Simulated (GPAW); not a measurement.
# Core-hole calculation of the N K edge in wurtzite (GaN)₁₋ₓ(AlN)ₓ at x = 1

Aim: the N K edge in wurtzite (GaN)₁₋ₓ(AlN)ₓ at x = 1, one member of a composition series.

Main program and level: GPAW 26.7.0; X-ray absorption from dipole matrix elements to empty bands, plane-wave PAW revPBE.

### 1. The starting structure

Symmetry: P6_3mc, No. 186, hexagonal system. The conventional cell has a = 3.112 Å, b = 3.112 Å, c = 4.982 Å, α = 90.00°, β = 90.00°, γ = 120.00°. Nearest to Al lie 4 N at 1.89 Å. Nearest to N lie 4 Al at 1.89 Å. 16-atom wurtzite cell, 8 of 8 Ga sites taken by Al at random, lattice constants typed for the ends and interpolated (Vegard). Farther neighbours and most contacts between anions are not listed.

As a file:

```xyz
16
Lattice="6.2240 0.0000 0.0000 0.0000 5.3901 0.0000 0.0000 0.0000 4.9820" Properties=species:S:1:pos:R:3 pbc="T T T"
Al    0.0000    0.0000    0.0000
N     0.0000    1.7967    0.5975
Al    0.0000    1.7967    2.4910
N     0.0000    0.0000    3.0885
Al    1.5560    2.6951    0.0000
N     1.5560    4.4918    0.5975
Al    1.5560    4.4918    2.4910
N     1.5560    2.6951    3.0885
Al    3.1120    0.0000    0.0000
N     3.1120    1.7967    0.5975
Al    3.1120    1.7967    2.4910
N     3.1120    0.0000    3.0885
Al    4.6680    2.6951    0.0000
N     4.6680    4.4918    0.5975
Al    4.6680    4.4918    2.4910
N     4.6680    2.6951    3.0885
```

### 2. Relaxation

Bond lengths around the absorber set the edge shape, so the atoms are relaxed before any spectrum.

relax.py reads:

```python
import numpy as np
from ase import Atoms
from ase.parallel import parprint, paropen
from gpaw import GPAW, PW, FermiDirac, Mixer, MixerDif, setup_paths
from ase.optimize import BFGS

atoms = Atoms('AlNAlNAlNAlNAlNAlNAlNAlN',
    cell=[[6.224, 0, 0],
     [0, 5.390142, 0],
     [0, 0, 4.982]],
    scaled_positions=[[0, 0, 0],
     [0, 0.333333, 0.119938],
     [0, 0.333333, 0.5],
     [0, 0, 0.619938],
     [0.25, 0.5, 0],
     [0.25, 0.833333, 0.119938],
     [0.25, 0.833333, 0.5],
     [0.25, 0.5, 0.619938],
     [0.5, 0, 0],
     [0.5, 0.333333, 0.119938],
     [0.5, 0.333333, 0.5],
     [0.5, 0, 0.619938],
     [0.75, 0.5, 0],
     [0.75, 0.833333, 0.119938],
     [0.75, 0.833333, 0.5],
     [0.75, 0.5, 0.619938]],
    pbc=True)
atoms.calc = GPAW(legacy_gpaw=True, mode=PW(500, force_complex_dtype=True), xc='revPBE', setups={},
    kpts={'size': (3, 3, 4), 'gamma': True}, occupations=FermiDirac(0.08),
    charge=0, mixer=Mixer(0.1, 5, 50), maxiter=150,
    convergence={'density': 0.0001, 'eigenstates': 1e-6}, txt='relax.txt')
steps = []
opt = BFGS(atoms, logfile='-')
opt.attach(lambda: steps.append([atoms.get_potential_energy(), float(np.linalg.norm(atoms.get_forces(), axis=1).max())]))
done = opt.run(fmax=0.05, steps=30)
out = dict(done=bool(done), steps=steps, frac=atoms.get_scaled_positions().tolist())
import json
with paropen('out.json', 'w') as f:
    json.dump(out, f)
```

Run with:

```
OMP_NUM_THREADS=1 mpirun -n 4 gpaw python relax.py
```

Numbers of over 12 decimals in the logs are rounded to 6 here.

The program printed:

```text
Input parameters:
  convergence: {density: 0.0001,
                eigenstates: 1e-06}
  kpts: {gamma: True,
         size: (3, 3, 4)}
  maxiter: 150
  mixer: {backend: pulay,
          beta: 0.1,
          method: separate,
          nmaxold: 5,
          weight: 50}
  mode: {ecut: 500.0,
         force_complex_dtype: True,
         name: pw}
  occupations: {fixmagmom: False,
                name: fermi-dirac,
[...]
Fermi level: 8.16928

Gap: 4.125 eV
Transition (v -> c):
  (s=0, k=0, n=31, [0.00, 0.00, 0.00]) -> (s=0, k=0, n=32, [0.00, 0.00, 0.00])
No difference between direct/indirect transitions

Forces in eV/Ang:
[...]
14 Al   -0.00143    0.00123    0.00368
 15 N    -0.00152    0.00119   -0.00534
Step     Time          Energy          fmax
BFGS:    0 02:10:19     -108.889960        0.144459
BFGS:    1 02:10:22     -108.893133        0.085820
BFGS:    2 02:10:27     -108.895034        0.019997
[key lines of the parts left out:]
Converged after 5 iterations.
Dipole moment: (-0.000000, 4.383766, -6.827202) |e|*Ang
Free energy:   -108.895034
```

It took 24 s on 4 MPI ranks of Intel Xeon Platinum 8488C (Sapphire Rapids), shared host; peak memory 0.28 GiB.

In 2 steps the energy fell by 5 meV (energies extrapolated to zero smearing) and the largest force to 0.020 eV/Å. Atom 2 (N; the text counts from 1, the script from 0) is among those that moved most, by 0.01 Å.

### 3. Ground state of the crystal

The ground state comes first: it tells whether the system has a gap, which decides how the excited electron is treated.

scf.py reads:

```python
import numpy as np
from ase import Atoms
from ase.parallel import parprint, paropen
from gpaw import GPAW, PW, FermiDirac, Mixer, MixerDif, setup_paths
from gpaw.test import gen
setup_paths.insert(0, '.')
gen('N', name='nch1s', xcname='revPBE', corehole=(1, 0, 0), write_xml=True)
from gpaw.mpi import world
world.barrier()

atoms = Atoms('AlNAlNAlNAlNAlNAlNAlNAlN',
    cell=[[6.224, 0, 0],
     [0, 5.390142, 0],
     [0, 0, 4.982]],
    scaled_positions=[[0, 0.9999671, 0.0009807],
     [0, 0.3331804, 0.1189012],
     [0, 0.3333419, 0.5009398],
     [0, 0.0000375, 0.6190182],
     [0.2499991, 0.4999725, 0.0009773],
     [0.2500191, 0.8331778, 0.118902],
     [0.2499991, 0.8333361, 0.5009363],
     [0.2500192, 0.5000397, 0.6190193],
     [0.5, 0.9999781, 0.0009737],
     [0.5, 0.3331775, 0.118902],
     [0.5, 0.333331, 0.5009327],
     [0.5, 0.0000408, 0.6190186],
     [0.7500009, 0.4999725, 0.0009773],
     [0.7499809, 0.8331778, 0.118902],
     [0.7500009, 0.8333361, 0.5009363],
     [0.7499808, 0.5000397, 0.6190193]],
    pbc=True)
atoms.calc = calc = GPAW(legacy_gpaw=True, mode=PW(500, force_complex_dtype=True), xc='revPBE', setups={1: 'nch1s'},
    kpts={'size': (4, 5, 5), 'gamma': True}, occupations=FermiDirac(0.05),
    charge=0, mixer=Mixer(0.1, 5, 50), maxiter=150,
    convergence={'density': 0.0001, 'eigenstates': 1e-6}, txt='scf.txt')
energy = atoms.get_potential_energy() + calc.get_reference_energy()
ef = calc.get_fermi_level()
out = dict(energy=energy, fermi=ef, forces=atoms.get_forces().tolist())
parprint(f'all-electron energy {energy:.4f} eV, Fermi level {ef:.4f} eV')
ev = np.array([[calc.get_eigenvalues(k, s) for k in range(len(calc.get_ibz_k_points()))] for s in range(calc.get_number_of_spins())])
out['homo'], out['lumo'], out['counts'] = ev[ev < ef].max(), ev[ev > ef].min(), sorted(set((ev < ef).sum((0, 2)).tolist()))
out['filled'] = (ev[:, 0] < ef).sum(1).tolist()
import json
with paropen('out.json', 'w') as f:
    json.dump(out, f)
```

Run with:

```
OMP_NUM_THREADS=1 mpirun -n 4 gpaw python scf.py
```

The program printed:

```text
Input parameters:
  convergence: {density: 0.0001,
                eigenstates: 1e-06}
  kpts: {gamma: True,
         size: (4, 5, 5)}
  maxiter: 150
  mixer: {backend: pulay,
          beta: 0.1,
          method: separate,
          nmaxold: 5,
          weight: 50}
  mode: {ecut: 500.0,
         force_complex_dtype: True,
         name: pw}
  occupations: {fixmagmom: False,
                name: fermi-dirac,
                width: 0.05}
  setups: {1: nch1s}
  xc: revPBE

Initialize ...

[... PAW data sets ...]

Reference energy: -64711.565549  # eV

Spin-paired calculation

[... convergence settings ...]
Symmetries present (total): 2
  [... symmetry matrices ...]

100 k-points: 4 x 5 x 5 Monkhorst-Pack grid + [1/8,0.000000,0.000000]
39 k-points in the irreducible part of the Brillouin zone
       k-points in crystal coordinates                weights
   0:     0.00000000    0.00000000    0.00000000          1/100
   1:     0.00000000    0.00000000    0.20000000          2/100
   2:     0.00000000    0.00000000    0.40000000          2/100
   3:     0.00000000    0.20000000   -0.40000000          2/100
   4:     0.00000000    0.20000000   -0.20000000          2/100
   5:     0.00000000    0.20000000    0.00000000          2/100
   6:     0.00000000    0.20000000    0.20000000          2/100
   7:     0.00000000    0.20000000    0.40000000          2/100
   8:     0.00000000    0.40000000   -0.40000000          2/100
   9:     0.00000000    0.40000000   -0.20000000          2/100
          ...
  38:     0.50000000    0.40000000    0.40000000          2/100

Wave functions: Plane wave expansion
  Cutoff energy: 500.000 eV
  Number of coefficients (min, max): 4220, 4279
  Pulay-stress correction: 0.000000 eV/Ang^3 (de/decut=0.000000)
  Using FFTW library
  Wavefunction extrapolation:
    Improved wavefunction reuse through dual PAW basis

Occupation numbers: Fermi-Dirac:
  width: 0.0500  # eV

Eigensolver
   Davidson(niter=2)

Densities:
  Coarse grid: 35*28*27 grid
  Fine grid: 70*56*54 grid
  Total Charge: 0.000000

Density mixing:
  Method: separate
  Backend: pulay
  Linear mixing parameter: 0.1
  old densities: 5
  Width of damping distribution: 1.1
  Damping of long wavelength oscillations: 50

[... Hamiltonian set-up ...]
Number of atoms: 16
Number of atomic orbitals: 64
Number of bands in calculation: 43
Number of valence electrons: 64
Bands to converge: occupied

... initialized

Initializing position-dependent things.

Density initialized from atomic densities
Creating initial wave functions:
  43 bands from LCAO basis set

Positions:
   0 Al     0.000000    5.389965    0.004886    ( 0.0000,  0.0000,  0.0000)
   1 N      0.000000    1.795890    0.592366    ( 0.0000,  0.0000,  0.0000)
   2 Al     0.000000    1.796760    2.495682    ( 0.0000,  0.0000,  0.0000)
   3 N      0.000000    0.000202    3.083949    ( 0.0000,  0.0000,  0.0000)
   4 Al     1.555994    2.694923    0.004869    ( 0.0000,  0.0000,  0.0000)
   5 N      1.556119    4.490947    0.592370    ( 0.0000,  0.0000,  0.0000)
   6 Al     1.555994    4.491800    2.495665    ( 0.0000,  0.0000,  0.0000)
[...]
13 N      4.667881    4.490947    0.592370    ( 0.0000,  0.0000,  0.0000)
  14 Al     4.668006    4.491800    2.495665    ( 0.0000,  0.0000,  0.0000)
  15 N      4.667880    2.695285    3.083954    ( 0.0000,  0.0000,  0.0000)

Unit cell:
           periodic     x           y           z      points  spacing
  1. axis:    yes    6.224000    0.000000    0.000000    35     0.1778
  2. axis:    yes    0.000000    5.390142    0.000000    28     0.1925
  3. axis:    yes    0.000000    0.000000    4.982000    27     0.1845

  Lengths:   6.224000   5.390142   4.982000
  Angles:   90.000000  90.000000  90.000000

Effective grid spacing dv^(1/3) = 0.1849

iter:   1  -122.965706
iter:   2  -116.105552   -1.07  -0.56
iter:   3  -108.589327   -0.44  -0.67
iter:   4  -109.082609   -1.09  -1.07
iter:   5  -108.910542   -1.87  -1.41
iter:   6  -108.894970   -3.16  -2.26
iter:   7  -108.900831c  -3.42  -2.55
iter:   8  -108.895275c  -3.51  -2.45
iter:   9  -108.895302c  -5.28  -3.59
iter:  10  -108.895378c  -4.92  -3.49
iter:  11  -108.895302c  -5.86  -3.31
iter:  12  -108.895290c  -5.93  -3.68
iter:  13  -108.895291c  -7.39c -4.18c

Converged after 13 iterations.

Dipole moment: (-0.000000, 4.384129, -6.828156) |e|*Ang

Energy contributions relative to reference atoms: (reference = -64711.565549)

Kinetic:       +115.267827
Potential:      -92.022686
External:        +0.000000
XC:            -131.601638
Entropy (-ST):   -0.000000
Local:           -0.538794
SIC:             +0.000000
--------------------------
Free energy:   -108.895291
Extrapolated:  -108.895291

Showing only first 2 kpts
 Kpt  Band  Eigenvalues  Occupancy
  0    30      6.06292    2.00000
  0    31      6.29113    2.00000
  0    32     10.41597    0.00000
  0    33     12.03713    0.00000

  1    30      6.00321    2.00000
  1    31      6.00409    2.00000
  1    32     11.10936    0.00000
  1    33     11.50450    0.00000

Fermi level: 7.53528

Gap: 4.125 eV
Transition (v -> c):
  (s=0, k=0, n=31, [0.00, 0.00, 0.00]) -> (s=0, k=0, n=32, [0.00, 0.00, 0.00])
No difference between direct/indirect transitions

Forces in eV/Ang:
  0 Al    0.00000   -0.00972   -0.00309
  1 N     0.00000   -0.00873   -0.00442
  2 Al    0.00000    0.00149    0.00238
  3 N     0.00000    0.00188    0.00274
  4 Al    0.00118   -0.00937   -0.00349
  5 N     0.00118   -0.00811   -0.00444
  6 Al    0.00112    0.00127    0.00189
[...]
13 N    -0.00118   -0.00811   -0.00444
 14 Al   -0.00112    0.00127    0.00189
 15 N    -0.00116    0.00109    0.00268
Scalar-relativistic atomic revPBE calculation for N (Nitrogen, Z=7)
Core hole in 1s state (1s occupation: 2.0)
300 radial gridpoints.
|------------------------------------------------|
|------------------------------------------------|
[... the atom generator's iteration count ...]

Energy contributions:
-------------------------
Kinetic:      +54.393663
XC:            -6.623569
Potential:   -102.275984
-------------------------
Total:        -54.505890

state      eigenvalue         ekin         rmax
-----------------------------------------------
1s^2.0 :   -14.147846    22.099152        0.148
2s^2.0 :    -0.684237     2.373080        1.014
2p^3.0 :    -0.258521     1.816400        0.978
-----------------------------------------------
(units: Bohr and Hartree)

Generating PAW setup
Kinetic energy of the core from tauc = 44.225605
Cutoffs:
rc(s)=1.140
rc(p)=1.000
rc(d)=1.090
rc(vbar)=1.120
rc(comp)=1.090
rc(nct)=1.140

Kinetic energy of the core states: 44.198304
Charge: 0.0
Core electrons: 2.0
Valence electrons: 5.0
Pseudo-core charge: 0.012363
Shape function alpha=8.417
Pseudo-electron charge 5.022049
state    eigenvalue         norm
--------------------------------
2s(2) :    -0.684237     1.073730
*s    :     0.315763
2p(3) :    -0.258521     0.954075
*p    :     0.741479
*d    :     0.000000
--------------------------------

Diagonalizing with gridspacing h=0.050

state   all-electron     PAW
-------------------------------
2s:      -0.684237    -0.685307
2p:      -0.258521    -0.260598
*d:                    0.046022
*f:                    0.074724
-------------------------------
all-electron energy -64820.4608 eV, Fermi level 7.5353 eV
```

The job ended after 32 s (4 MPI ranks; peak memory 0.3 GiB).

The mesh shows a gap of 4.12 eV. The excited electron is kept all the same, so that all members of the series, with or without a gap, are treated alike.

### 4. Reference energy of the cell

The photon energy needs a difference of total energies, so the cell and mesh of the coming hole run are first run without a hole.

scf.py, as its differences from that of step 3:

```diff
@@ -32,3 +32,3 @@
 atoms.calc = calc = GPAW(legacy_gpaw=True, mode=PW(500, force_complex_dtype=True), xc='revPBE', setups={1: 'nch1s'},
-    kpts={'size': (4, 5, 5), 'gamma': True}, occupations=FermiDirac(0.05),
+    kpts={'size': (3, 3, 3), 'gamma': True}, occupations=FermiDirac(0.02),
     charge=0, mixer=Mixer(0.1, 5, 50), maxiter=150,
```

The program printed:

```text
Input parameters:
  convergence: {density: 0.0001,
                eigenstates: 1e-06}
  kpts: {gamma: True,
         size: (3, 3, 3)}
  maxiter: 150
  mixer: {backend: pulay,
          beta: 0.1,
          method: separate,
          nmaxold: 5,
          weight: 50}
  mode: {ecut: 500.0,
         force_complex_dtype: True,
         name: pw}
  occupations: {fixmagmom: False,
                name: fermi-dirac,
[...]
--------------------------------
2s(2) :    -0.684237     1.073730
*s    :     0.315763
2p(3) :    -0.258521     0.954075
*p    :     0.741479
*d    :     0.000000
--------------------------------

Diagonalizing with gridspacing h=0.050

state   all-electron     PAW
-------------------------------
2s:      -0.684237    -0.685307
2p:      -0.258521    -0.260598
*d:                    0.046022
*f:                    0.074724
-------------------------------
all-electron energy -64820.4532 eV, Fermi level 7.1280 eV
[key lines of the parts left out:]
Converged after 13 iterations.
Dipole moment: (-0.000000, 4.382931, -6.825912) |e|*Ang
Free energy:   -108.887604
Fermi level: 7.12799
```

Elapsed: 12 s, on 4 MPI ranks; peak memory 0.23 GiB.

Reference energy: -64820.453 eV with the cores included.

(Part 1 of 2 ends here.)

[Banner, clock and machine lines of the logs are left out without a mark of their own.]

[Logs are printed without paths, hosts, clocks, repeated set-up lines and the standing remarks that a program may print on its own settings, such as how far it seeks lower states.]

[Hosts, paths, dates, database ids (printed as entryN), source tags and the programs' standing remarks are cut or masked in the printed files.]

[Lists of maxima count a maximum above −3 eV only where it reaches 4 % of the highest in the window and stands out from its surroundings by 2 % of it (1.5 % where it reaches 55 %); shoulders and weaker maxima are passed over, and of the rest the first, up to two pre-edge ones and the few strongest are named.]
